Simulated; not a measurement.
# Random alloy of the diamond Si-Ge line, x = 0.625 (64 atoms): cost and accuracy of settings

Aim: see how far forces, energy, pressure and gap of random alloy of the diamond Si-Ge line, x = 0.625 (64 atoms) move when the settings change, and what each change costs. A setting counts as converged where the r.m.s. difference of forces stays under 1 % of the r.m.s. force.

Method: Kohn-Sham DFT, PBE, PAW (set soft_2), plane waves.

## 1. The starting structure

The cell holds 64 atoms: 40 Ge and 24 Si. Its edges and angles: a = 11.302 Å, b = 11.302 Å, c = 11.302 Å, α = 90.0°, β = 90.0°, γ = 90.0°. It derives from Si and Ge. Diamond Si-Ge: 64 atoms, 40 of 64 Si sites given to Ge at random, cell and internal coordinates interpolated linearly between the end members (Vegard's rule); not relaxed, displaced by a Gaussian of 0.02 Å. Lattice constants are starting values near those of PBE.

What the set-up can't give: The host structure and its lattice constant were typed by rule, without a check against the phase diagram. The Brillouin zone is sampled at Γ only, in a cell whose shortest periodic width is 11 Å.

## 2. Plane-wave single point

This run is the reference for what follows, at a cutoff of 420 eV.

input.yaml reads:

```yaml
crystal:
  lattice:
    - [11.30175, 0.0, 0.0]
    - [0.0, 11.30175, 0.0]
    - [0.0, 0.0, 11.30175]
  atoms:
    - { symbol: Ge, position: [0.99926, 0.9999, 0.99622] }
    - { symbol: Ge, position: [0.1279, 0.12183, 0.12351] }
    - { symbol: Ge, position: [0.00089, 0.2478, 0.24813] }
    - { symbol: Si, position: [0.12339, 0.37598, 0.37906] }
    - { symbol: Ge, position: [0.25007, 0.99802, 0.25095] }
    - { symbol: Ge, position: [0.37395, 0.12497, 0.37708] }
    - { symbol: Si, position: [0.24868, 0.25002, 0.99845] }
    - { symbol: Ge, position: [0.37472, 0.37545, 0.12325] }
    - { symbol: Si, position: [0.9994, 0.99958, 0.49887] }
    - { symbol: Si, position: [0.1229, 0.12248, 0.62473] }
    - { symbol: Ge, position: [0.99952, 0.25395, 0.74569] }
    - { symbol: Ge, position: [0.1252, 0.37566, 0.87741] }
    - { symbol: Ge, position: [0.25089, 0.99851, 0.75] }
    - { symbol: Ge, position: [0.37596, 0.12445, 0.87636] }
    - { symbol: Si, position: [0.24669, 0.25306, 0.5026] }
    - { symbol: Si, position: [0.37441, 0.37608, 0.62508] }
    - { symbol: Ge, position: [0.99853, 0.50016, 0.00177] }
    - { symbol: Ge, position: [0.12433, 0.62434, 0.12487] }
    - { symbol: Si, position: [0.00077, 0.75226, 0.24888] }
    - { symbol: Si, position: [0.1259, 0.87538, 0.37171] }
    - { symbol: Ge, position: [0.24926, 0.49977, 0.24993] }
    - { symbol: Ge, position: [0.37558, 0.62139, 0.37508] }
    - { symbol: Si, position: [0.2488, 0.74745, 0.00093] }
    - { symbol: Ge, position: [0.3763, 0.87384, 0.12649] }
    - { symbol: Ge, position: [0.99932, 0.50012, 0.49806] }
    - { symbol: Ge, position: [0.1278, 0.62029, 0.62484] }
    - { symbol: Ge, position: [0.00123, 0.7464, 0.74966] }
    - { symbol: Ge, position: [0.12486, 0.87646, 0.87721] }
    - { symbol: Ge, position: [0.24929, 0.49755, 0.75242] }
    - { symbol: Si, position: [0.37716, 0.62418, 0.87562] }
    - { symbol: Ge, position: [0.25068, 0.751, 0.50036] }
    - { symbol: Si, position: [0.37749, 0.87192, 0.62684] }
    - { symbol: Ge, position: [0.50067, 0.99962, 0.00208] }
    - { symbol: Ge, position: [0.62085, 0.12706, 0.12568] }
    - { symbol: Si, position: [0.49799, 0.25077, 0.24946] }
    - { symbol: Ge, position: [0.62958, 0.37825, 0.37578] }
    - { symbol: Ge, position: [0.74873, 0.99897, 0.24942] }
    - { symbol: Si, position: [0.87401, 0.1234, 0.37395] }
    - { symbol: Si, position: [0.74951, 0.24909, 0.99876] }
    - { symbol: Si, position: [0.87336, 0.37951, 0.12239] }
    - { symbol: Ge, position: [0.49819, 0.00077, 0.49943] }
    - { symbol: Si, position: [0.62575, 0.12641, 0.62723] }
    - { symbol: Ge, position: [0.50133, 0.24824, 0.75196] }
    - { symbol: Si, position: [0.62188, 0.3748, 0.87412] }
    - { symbol: Ge, position: [0.74812, 0.00105, 0.74968] }
    - { symbol: Ge, position: [0.8768, 0.12238, 0.8765] }
    - { symbol: Ge, position: [0.75088, 0.25022, 0.49749] }
    - { symbol: Ge, position: [0.87455, 0.37226, 0.62131] }
    - { symbol: Si, position: [0.5058, 0.50172, 0.00317] }
    - { symbol: Ge, position: [0.62424, 0.62623, 0.12623] }
    - { symbol: Ge, position: [0.50106, 0.75001, 0.2496] }
    - { symbol: Ge, position: [0.62134, 0.87608, 0.37575] }
    - { symbol: Si, position: [0.75198, 0.49951, 0.25308] }
    - { symbol: Si, position: [0.87421, 0.62278, 0.37666] }
    - { symbol: Si, position: [0.74917, 0.74778, 0.00022] }
    - { symbol: Ge, position: [0.87634, 0.87543, 0.12588] }
    - { symbol: Si, position: [0.50727, 0.50145, 0.50271] }
    - { symbol: Si, position: [0.62149, 0.62565, 0.62637] }
    - { symbol: Ge, position: [0.49936, 0.74845, 0.7507] }
    - { symbol: Ge, position: [0.62444, 0.87395, 0.87703] }
    - { symbol: Si, position: [0.75236, 0.50054, 0.7492] }
    - { symbol: Ge, position: [0.87591, 0.62647, 0.87612] }
    - { symbol: Ge, position: [0.74743, 0.7494, 0.50064] }
    - { symbol: Ge, position: [0.8761, 0.8767, 0.62634] }
kpoints:
  mp_grid: { grid: [1, 1, 1] }
hamiltonian:
  xc: pbe
scf:
  occupations: { method: gaussian, width: 0.05 }
output:
  forces: true
  stress: true
  populations: true
  dos:
    method: { smearing: { sigma: 0.1 } }
    de: 0.1
    projected: { site_lists: { Ge: [Ge], Si: [Si] } }
  eigenvalues: true
  write_density: true
  write_potential: true
  volumetric_format: npy
  elf: true
```

On the command line:

```bash
> dft run input.yaml --threads 4 --pin off --max-ram 8192MiB --backend cpu --events-out ev --progress --plain --runs-dir out
```

Numbers of over 12 decimals in the logs are rounded to 6 here.

The program printed:

```text
Engine: dft, aarch64-unknown-linux-gnu
Pseudopotentials: kind: paw
Pseudopotential: Ge, paw, valence charge 14, recommended cutoff 420 eV (normal), Ge.paw
Pseudopotential: Si, paw, valence charge 4, recommended cutoff 420 eV (normal), Si.paw
[... 5 lines on functional and potentials left out ...]
Crystal: 64 atoms, lattice volume = 1443.567 Å³
Basis set: ecut = 420 eV, 28257 PW (Γ), exchange–correlation on 160×160×160 points (8 copies of the dense FFT grid, shifted against one another)
Bands: 394, of which v1, the nominal top of the filled ones, is band 328 counted from 1 (327 counted from 0)
Symmetry: 1 space group operations
Space group: P1 (ITA 1), of the structure as read, at distance tolerance 1.1e-4 Å
k-points: 1
[... 5 lines on functional and potentials left out ...]
Initial density: superposition of atomic densities (neutral atoms: chi_scale 0, normalization atom), corrected by the library's trained network
Initial wavefunctions: pseudopotential atomic-orbital guess
Functional: x = pbe(κ = 0.804, μ = 0.219515), c = pbe(β = 0.066725)
SCF iter   1: F=—  HF=-187048.735557 eV  |F-HF|=—  |Δ(HF+E_count)|=         —  Δρ=2.07e-3  dr2=6.77e-2  ethr=1.77e-3  ⟨swp⟩=6.0  Hψ=1392  notcnv=0  defer=28
preconditioner: auto → Resta (q_TF=auto, 2.392 Å⁻¹)  ε∞=2.6  [insulator: Δε(μ)=0.410 eV  Ē_g=19.697 eV  σ=0.050 eV  W_gap=1.00  n_scr=340 (ndim 8)  ℏωp=25.0 eV  f_vac=0.024  D(μ)=0.00/eV (n_scr^D=0)  ε∞_Penn≈2.6]
SCF iter   2: F=—  HF=-187048.709254 eV  |F-HF|=—  |Δ(HF+E_count)|=   2.63e-2  Δρ=9.87e-4  dr2=1.80e-2  ethr=1.03e-5  ⟨swp⟩=2.0  Hψ=782  notcnv=0  defer=34
SCF iter   3: F=—  HF=-187048.706283 eV  |F-HF|=—  |Δ(HF+E_count)|=   2.97e-3  Δρ=5.30e-4  dr2=5.82e-3  ethr=2.74e-6  ⟨swp⟩=2.0  Hψ=667  notcnv=0  defer=34
SCF iter   4: F=—  HF=-187048.706187 eV  |F-HF|=—  |Δ(HF+E_count)|=   9.62e-5  Δρ=1.44e-4  dr2=3.55e-4  ethr=8.88e-7  ⟨swp⟩=2.0  Hψ=462  notcnv=0  defer=34
SCF iter   5: F=—  HF=-187048.706265 eV  |F-HF|=—  |Δ(HF+E_count)|=   7.73e-5  Δρ=5.59e-5  dr2=2.42e-4  ethr=5.41e-8  ⟨swp⟩=2.0  Hψ=667  notcnv=0  defer=34
SCF iter   6: F=—  HF=-187048.706287 eV  |F-HF|=—  |Δ(HF+E_count)|=   2.29e-5  Δρ=3.03e-5  dr2=1.50e-5  ethr=3.68e-8  ⟨swp⟩=2.0  Hψ=414  notcnv=0  defer=34
SCF iter   7: F=—  HF=-187048.706675 eV  |F-HF|=—  |Δ(HF+E_count)|=   3.88e-4  Δρ=1.00e-5  dr2=2.62e-6  ethr=2.28e-9  ⟨swp⟩=2.0  Hψ=667  notcnv=0  defer=34
SCF iter   8: F=—  HF=-187048.706676 eV  |F-HF|=—  |Δ(HF+E_count)|=   8.23e-7  Δρ=4.61e-6  dr2=2.60e-7  ethr=4.00e-10  ⟨swp⟩=2.0  Hψ=664  notcnv=0  defer=34
SCF iter   9: F=-187048.706676 eV  HF=-187048.706676 eV  |F-HF|=3.78e-8  |Δ(HF+E_count)|=   3.25e-8  Δρ=1.30e-6  dr2=6.59e-8  ethr=1.52e-11  ⟨swp⟩=16.0  Hψ=3496  notcnv=0
SCF 1 converged in 9 iterations: F = -187048.706676 eV  dr2 = 6.59e-8
  greatest PAW one-centre occupation: 0.998 electrons in one spin orbital (limit 2), on the Ge atom at site 0 (counted from 0), in its partial waves of l = 2
SCF converged after 9 iterations
Free energy (F): -187048.706676 eV
Harris-Foulkes:  -187048.706676 eV  (|F-HF|=3.78e-8)
Internal energy: -187048.706676 eV  (E = F + TS)
E sigma→0 (E₀):  -187048.706676 eV
Fermi energy:    7.563542 eV
--- Per-component energies (eV) ---
  E_band       = -6323.351356
  E_kinetic    = 5411.587698
  E_local      = -114747.646918  (includes V_loc(G=0)·N_el)
  E_nonlocal   = 17376.418740
  E_hartree    = 50976.611092
  E_xc         = -4329.988420
  E_vxc        = -3684.982727  (∫ρ·V_xc dr)
  E_paw        = -93129.929124  (= ΣΔE_a)
  E_vpaw       = -12631.983548  (= ΣTr[D̂ρ^β])
  E_aug_tail   = 0.012713  (compensation charges beyond the density's cutoff)
  E_ewald      = -48605.772455
  E_smearing   = -0.000000  (= −TS)
  E_closure    = 0.000000  (closes the sum)
  Σ components = -187048.706676   (vs F -187048.706676, Δ=0.00e0)
--- Forces (eV/Å), atoms counted from 1 ---
  atom   1  Ge     0.21540917    -0.12480146     0.71418244
  atom   2  Ge    -0.04136739     0.40258301    -0.27355034
  atom   3  Ge    -0.31808562     0.53503108     0.27618240
  atom   4  Si     0.26862950    -0.42461692    -0.46590982
  atom   5  Ge     0.04736616    -0.04177528     0.11282229
  atom   6  Ge    -0.27742471     0.82128204    -0.12556230
  atom   7  Si     0.28469897    -0.12112408     0.16163651
  atom   8  Ge     0.21934741    -0.18742471    -0.22675118
  atom   9  Si     0.25899228     0.18045163    -0.33726197
  atom  10  Si     0.19236227     0.26083967    -0.41030983
  atom  11  Ge     0.35974671    -0.84079054     0.41076847
  atom  12  Ge    -0.11343277    -0.39213276     0.04692655
  atom  13  Ge     0.02337151     0.05157741    -0.45235657
  atom  14  Ge    -0.37165331     0.16810317     0.14620872
[...]
atom  63  Ge     0.11189780    -0.28104699     0.07915025
  atom  64  Ge     0.08327394    -0.13838200    -0.36748985
  max |Σ_I F_I| component: 1.21e-5 eV/Å
--- Stress (GPa, compression-positive) ---
       -0.113721      -0.166939       0.025037
       -0.166939      -0.112129      -0.013782
        0.025037      -0.013782      -0.116556
  P = ⅓ Tr σ = -0.1141 GPa (-1.141 kbar)
--- Band table (eV) ---
  k-point 0: bands = ["-17.3484", "-17.3338", "-17.3298", "-17.3247", [... 378 levels ...], "11.6962", "11.7033", "11.7078", "11.7347", "11.7576", "11.7680", "11.7847", "11.7879", "11.7999", "11.8136", "11.8268", "11.8382"]
--- Löwdin populations: 64 sites ---
  site symbol       q [e]
     0     Ge     13.9650
     1     Ge     13.9924
     2     Ge     14.0392
[...]
63     Ge     13.9943
  spilling = 0.002452 (of n_electrons = 656.000000)
```

Elapsed: 25 s, on 4 threads of Arm Neoverse V1, shared host; peak memory 1.8 GiB.

Numbers from this run:

```yaml
free_energy: -187048.7067 eV
free_energy_per_atom: -2922.6360 eV/atom
scf_cycles: 9
pressure: -0.1141 GPa
r_m_s_force_component: 0.3728 eV/Å
longest_force: 1.135 eV/Å
fermi_energy: 7.564 eV
spacing_of_highest_filled_and_lowest_empty_level: 0.4063 eV
spilling_of_the_projection: 0.002452
```

The r.m.s. force component of 0.37 eV/Å and the pressure of -0.11 GPa set the scale for the differences below.

## 3. Support functions low

The cell is solved in localised support functions.

This step: Kohn-Sham DFT, PBE, PAW (set soft_2), localised support functions (low).

input.yaml, the sections that differ from step 2:

```yaml
scf:
  occupations: { method: gaussian, width: 0.05 }
  eigensolver: { kind: { support_functions: { accuracy: low } } }
  max_iter: 150
output:
  forces: true
  stress: true
  populations: true
  dos:
    method: { smearing: { sigma: 0.1 } }
    de: 0.1
    projected: { site_lists: { Ge: [Ge], Si: [Si] } }
  eigenvalues: true
# crystal, kpoints, hamiltonian: as in step 2
```

The program printed:

```text
Warning: scf.eigensolver.kind.support_functions: disabling space-group detection — the functions' gradient is summed over unrotated k-points, so no spatial operation reduces the k-mesh or symmetrises the density; time reversal is kept, so that k and −k are solved as one point where they differ and the mesh holds both, and exact exchange and, on two spinor components, a DFT+U term hold to it where the run has them: [...]
settings of this run that can trade accuracy for cost: scf.eigensolver.kind.support_functions; scf.eigensolver.kind.support_functions.accuracy: low [...]
[...]
Crystal: 64 atoms, lattice volume = 1443.567 Å³
Basis set: ecut = 420 eV, 28257 PW (Γ), exchange–correlation on 160×160×160 points (8 copies of the dense FFT grid, shifted against one another)
Bands: 394, of which v1, the nominal top of the filled ones, is band 328 counted from 1 (327 counted from 0)
Symmetry: 1 space group operations
k-points: 1
[...]
SCF iter   1: F=—  HF=-187039.487824 eV  |F-HF|=—  |Δ(HF+E_count)|=         —  Δρ=3.47e-2  dr2=1.57e1  ethr=1.00e-1
[...]
SCF iter   9: F=—  HF=-187048.742889 eV  |F-HF|=—  |Δ(HF+E_count)|=   1.70e-3  Δρ=5.22e-5  dr2=2.36e-5  ethr=3.21e-8  κ⁻¹=8.2e-7(r=7)
SCF iter  10: F=-187048.745212 eV  HF=-187048.745218 eV  |F-HF|=5.92e-6  |Δ(HF+E_count)|=   2.33e-3  Δρ=1.39e-5  dr2=2.18e-6  ethr=3.59e-9
SCF 1 converged in 10 iterations: F = -187048.765513 eV  dr2 = 2.18e-6
[...]
output.dos: on the support functions the solved levels are converged up to 3.169 eV from the Fermi level, so that the curves end at 2.581 eV, below the run's highest bands: a larger scf.n_extra_bands or scf.max_iter (beside forces or a stress its default or more) can extend them
SCF converged after 10 iterations
Stability not checked: this state was not tested for a lower state beside it, because the mixer in use, unlike msr1, does not test its closes by its own steps (another_mixer; see scf.mixing.algorithm and scf.lower_state_search)
Free energy (F): -187048.765513 eV
[...]
Internal energy: -187048.765513 eV  (E = F + TS)
E sigma→0 (E₀):  -187048.765513 eV
Fermi energy:    7.563231 eV
[...]
Σ components = -187048.765513   (vs F -187048.765513, Δ=0.00e0)
--- Forces (eV/Å), atoms counted from 1 ---
  atom   1  Ge     0.21509529    -0.12502408     0.71419834
  atom   2  Ge    -0.04109362     0.40300637    -0.27299067
  atom   3  Ge    -0.31814133     0.53504985     0.27635162
  atom   4  Si     0.26894522    -0.42472715    -0.46604158
[...]
atom  64  Ge     0.08318686    -0.13846025    -0.36744478
  max |Σ_I F_I| component: 1.36e-3 eV/Å
--- Stress (GPa, compression-positive) ---
       -0.106875      -0.166677       0.024909
       -0.166677      -0.105180      -0.013922
        0.024909      -0.013922      -0.109893
  P = ⅓ Tr σ = -0.1073 GPa (-1.073 kbar)
--- Band table (eV) ---
[...]
--- Löwdin populations: 64 sites ---
  site symbol       q [e]
     0     Ge     13.9651
     1     Ge     13.9924
     2     Ge     14.0391
[...]
63     Ge     13.9943
  spilling = 0.002454 (of n_electrons = 656.000000)
[...]
```

Wall time 1.9 min (4 threads); peak memory 2.7 GiB.

The program notes that the band table was not solved further than the SCF left it and it switched symmetry off.

Keys that differ from the reference: support_functions.accuracy = "low" and scf.max_iter = 150.

Forces differ from the reference by 0.27 meV/Å r.m.s., 0.072 % of their size, well within a tolerance of 1 %; the energy by -0.92 meV/atom. It took 1.9 min and 10 cycles; the reference's time can't be set against it, since the two runs asked for unlike analyses. The two runs also began from different starting densities, which bears on cycles and time.

## 4. Functional r2SCAN (500 eV)

The meta-GGA r2SCAN uses the kinetic energy density as well as the density and its gradient. Besides, the cutoff goes from 420 to 500 eV.

This step: Kohn-Sham DFT, r2SCAN, PAW (set soft_2), plane waves.

input.yaml, the sections that differ from step 3:

```yaml
hamiltonian:
  xc: r2scan
scf:
  occupations: { method: gaussian, width: 0.05 }
output:
  forces: true
  stress: true
  populations: true
  dos:
    method: { smearing: { sigma: 0.08 } }
    de: 0.1
    projected: { site_lists: { Ge: [Ge], Si: [Si] } }
  eigenvalues: true
# crystal, kpoints: as in step 3
```

The program printed:

```text
[...]
Crystal: 64 atoms, lattice volume = 1443.567 Å³
Basis set: ecut = 500 eV, 36449 PW (Γ), exchange–correlation on 360×360×360 points (64 copies of the dense FFT grid, shifted against one another)
Bands: 394, of which v1, the nominal top of the filled ones, is band 328 counted from 1 (327 counted from 0)
Symmetry: 1 space group operations
[...]
k-points: 1
[...]
SCF iter   1: F=—  HF=-187444.022400 eV  |F-HF|=—  |Δ(HF+E_count)|=         —  Δρ=7.14e-3  dr2=5.54e-1  dr2_τ=2.19e-1  ethr=1.77e-3  ⟨swp⟩=6.0  Hψ=1392  notcnv=0  defer=31
[...]
SCF iter   7: F=—  HF=-187444.348579 eV  |F-HF|=—  |Δ(HF+E_count)|=   4.45e-6  Δρ=7.80e-6  dr2=8.96e-7  dr2_τ=1.52e-8  ethr=1.61e-9  ⟨swp⟩=2.0  Hψ=666  notcnv=0  defer=56
SCF iter   8: F=-187444.348579 eV  HF=-187444.348579 eV  |F-HF|=1.29e-8  |Δ(HF+E_count)|=   4.74e-8  Δρ=2.33e-6  dr2=9.28e-8  dr2_τ=1.29e-9  ethr=1.52e-11  ⟨swp⟩=13.0  Hψ=2456  notcnv=0
SCF 1 converged in 8 iterations: F = -187444.348579 eV  dr2 = 9.28e-8
[...]
SCF converged after 8 iterations
Free energy (F): -187444.348579 eV
[...]
Internal energy: -187444.348579 eV  (E = F + TS)
E sigma→0 (E₀):  -187444.348579 eV
Fermi energy:    7.540303 eV
[...]
Σ components = -187444.348579   (vs F -187444.348579, Δ=0.00e0)
--- Forces (eV/Å), atoms counted from 1 ---
  atom   1  Ge     0.22178117    -0.12470084     0.71547731
  atom   2  Ge    -0.07604309     0.39570528    -0.24881741
  atom   3  Ge    -0.29973760     0.51287239     0.26182288
  atom   4  Si     0.24882348    -0.40058181    -0.51526324
[...]
atom  64  Ge     0.04489330    -0.17838855    -0.35226329
  max |Σ_I F_I| component: 8.27e-6 eV/Å
--- Stress (GPa, compression-positive) ---
       -2.517537      -0.152907       0.024986
       -0.152907      -2.515887      -0.009451
        0.024986      -0.009451      -2.521597
  P = ⅓ Tr σ = -2.5183 GPa (-25.183 kbar)
--- Band table (eV) ---
[...]
--- Löwdin populations: 64 sites ---
  site symbol       q [e]
     0     Ge     13.9628
     1     Ge     13.9958
     2     Ge     14.0546
[...]
63     Ge     13.9978
  spilling = 0.002656 (of n_electrons = 656.000000)
```

Run time: 61 s. Hardware: 4 threads; peak memory 4.2 GiB.

Forces differ from the reference by 28 meV/Å r.m.s., 7.6 % of their size; the pressure by -2.4 GPa and the gap by +0.27 eV. It took 61 s and 8 cycles; the reference's time can't be set against it, since the two runs asked for unlike analyses.

[end of part 1 of 3]

[Logs are printed without paths, hosts, clocks, repeated set-up lines and the standing remarks that a program may print on its own settings, such as how far it seeks lower states.]

[Hosts, paths, dates, database ids (printed as entryN), source tags and the programs' standing remarks are cut or masked in the printed files.]
